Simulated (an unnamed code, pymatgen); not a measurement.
# An unknown phase: cell and symmetry from its lines

Radiation: neutrons of λ = 2.0775 Å. One phase. Its formula is TaP3. Its calculated density is 8.02 g/cm³.

Simulated with pymatgen: kinematic powder neutron diffraction, constant wavelength, bound coherent scattering lengths of natural elements, Lorentz factor 1/(sin² θ cos θ), nuclear scattering alone; isotropic B of 0.34 Å² (Ta) and 0.51 Å² (P). Listed are lines of intensity 1 or more between 10° and 90°.

2θ in degrees (relative intensity): 35.332 (3.1), 50.829 (36), 57.347 (84), 63.419 (100), 85.464 (1.6)

Q: What are the crystal system, the lattice parameters and the possible space groups?

Take 1/d² = (2 sin θ/λ)² for each line. The values are whole multiples N of one number, 0.042674 Å⁻², so the metric is cubic with N = h² + k² + l².

```
2θ (°)  1/d² (Å⁻²)   N  hkl  a = d√N (Å)
35.332     0.08535   2  110       4.8408
50.829     0.17070   4  200       4.8408
57.347     0.21337   5  210       4.8408
63.419     0.25604   6  211       4.8408
85.464     0.42674  10  310       4.8408
```

Cell: a = 4.8408 Å; volume 113.4 Å³.

In the true structure no condition holds for general hkl: the lattice is primitive. Further conditions: hhl: l=2n (conditions on zones mark glide planes, those on rows screw axes). Absences alone leave P-43n and Pm-3n; intensities must choose among them. Among the listed lines only 210 breaks h+k+l=2n, so the primitive lattice rests on few lines.

Z = ρV/(1.6605 M) = 8.02 × 113.4/(1.6605 × 273.87) = 2.00, so Z = 2.

The structure behind the pattern is TaP3 in Pm-3n (no. 223):

```
site  atom    x    y    z
  2a    Ta  1/2  1/2  1/2
  6c     P    0  1/2  1/4
```

A made-up structure: cell and coordinates come from a PBEsol relaxation of a made-up starting structure.

Wall times of the underlying runs (TaP3), all on 4 threads of AMD EPYC 7B13 (Zen 3), shared host:

| program | run | level | atoms | k-mesh | cutoff | wall time |
| --- | --- | --- | --- | --- | --- | --- |
| pymatgen | neutron powder pattern | – | – | – | – | 1.3 s |
| unnamed code | cell relaxation | PBEsol | 8 | 6×6×6 | 420 eV | 4.6 s |

[Logs are printed without paths, hosts, clocks, repeated set-up lines and the standing remarks that a program may print on its own settings, such as how far it seeks lower states.]

[A formula made up here can match a known compound.]
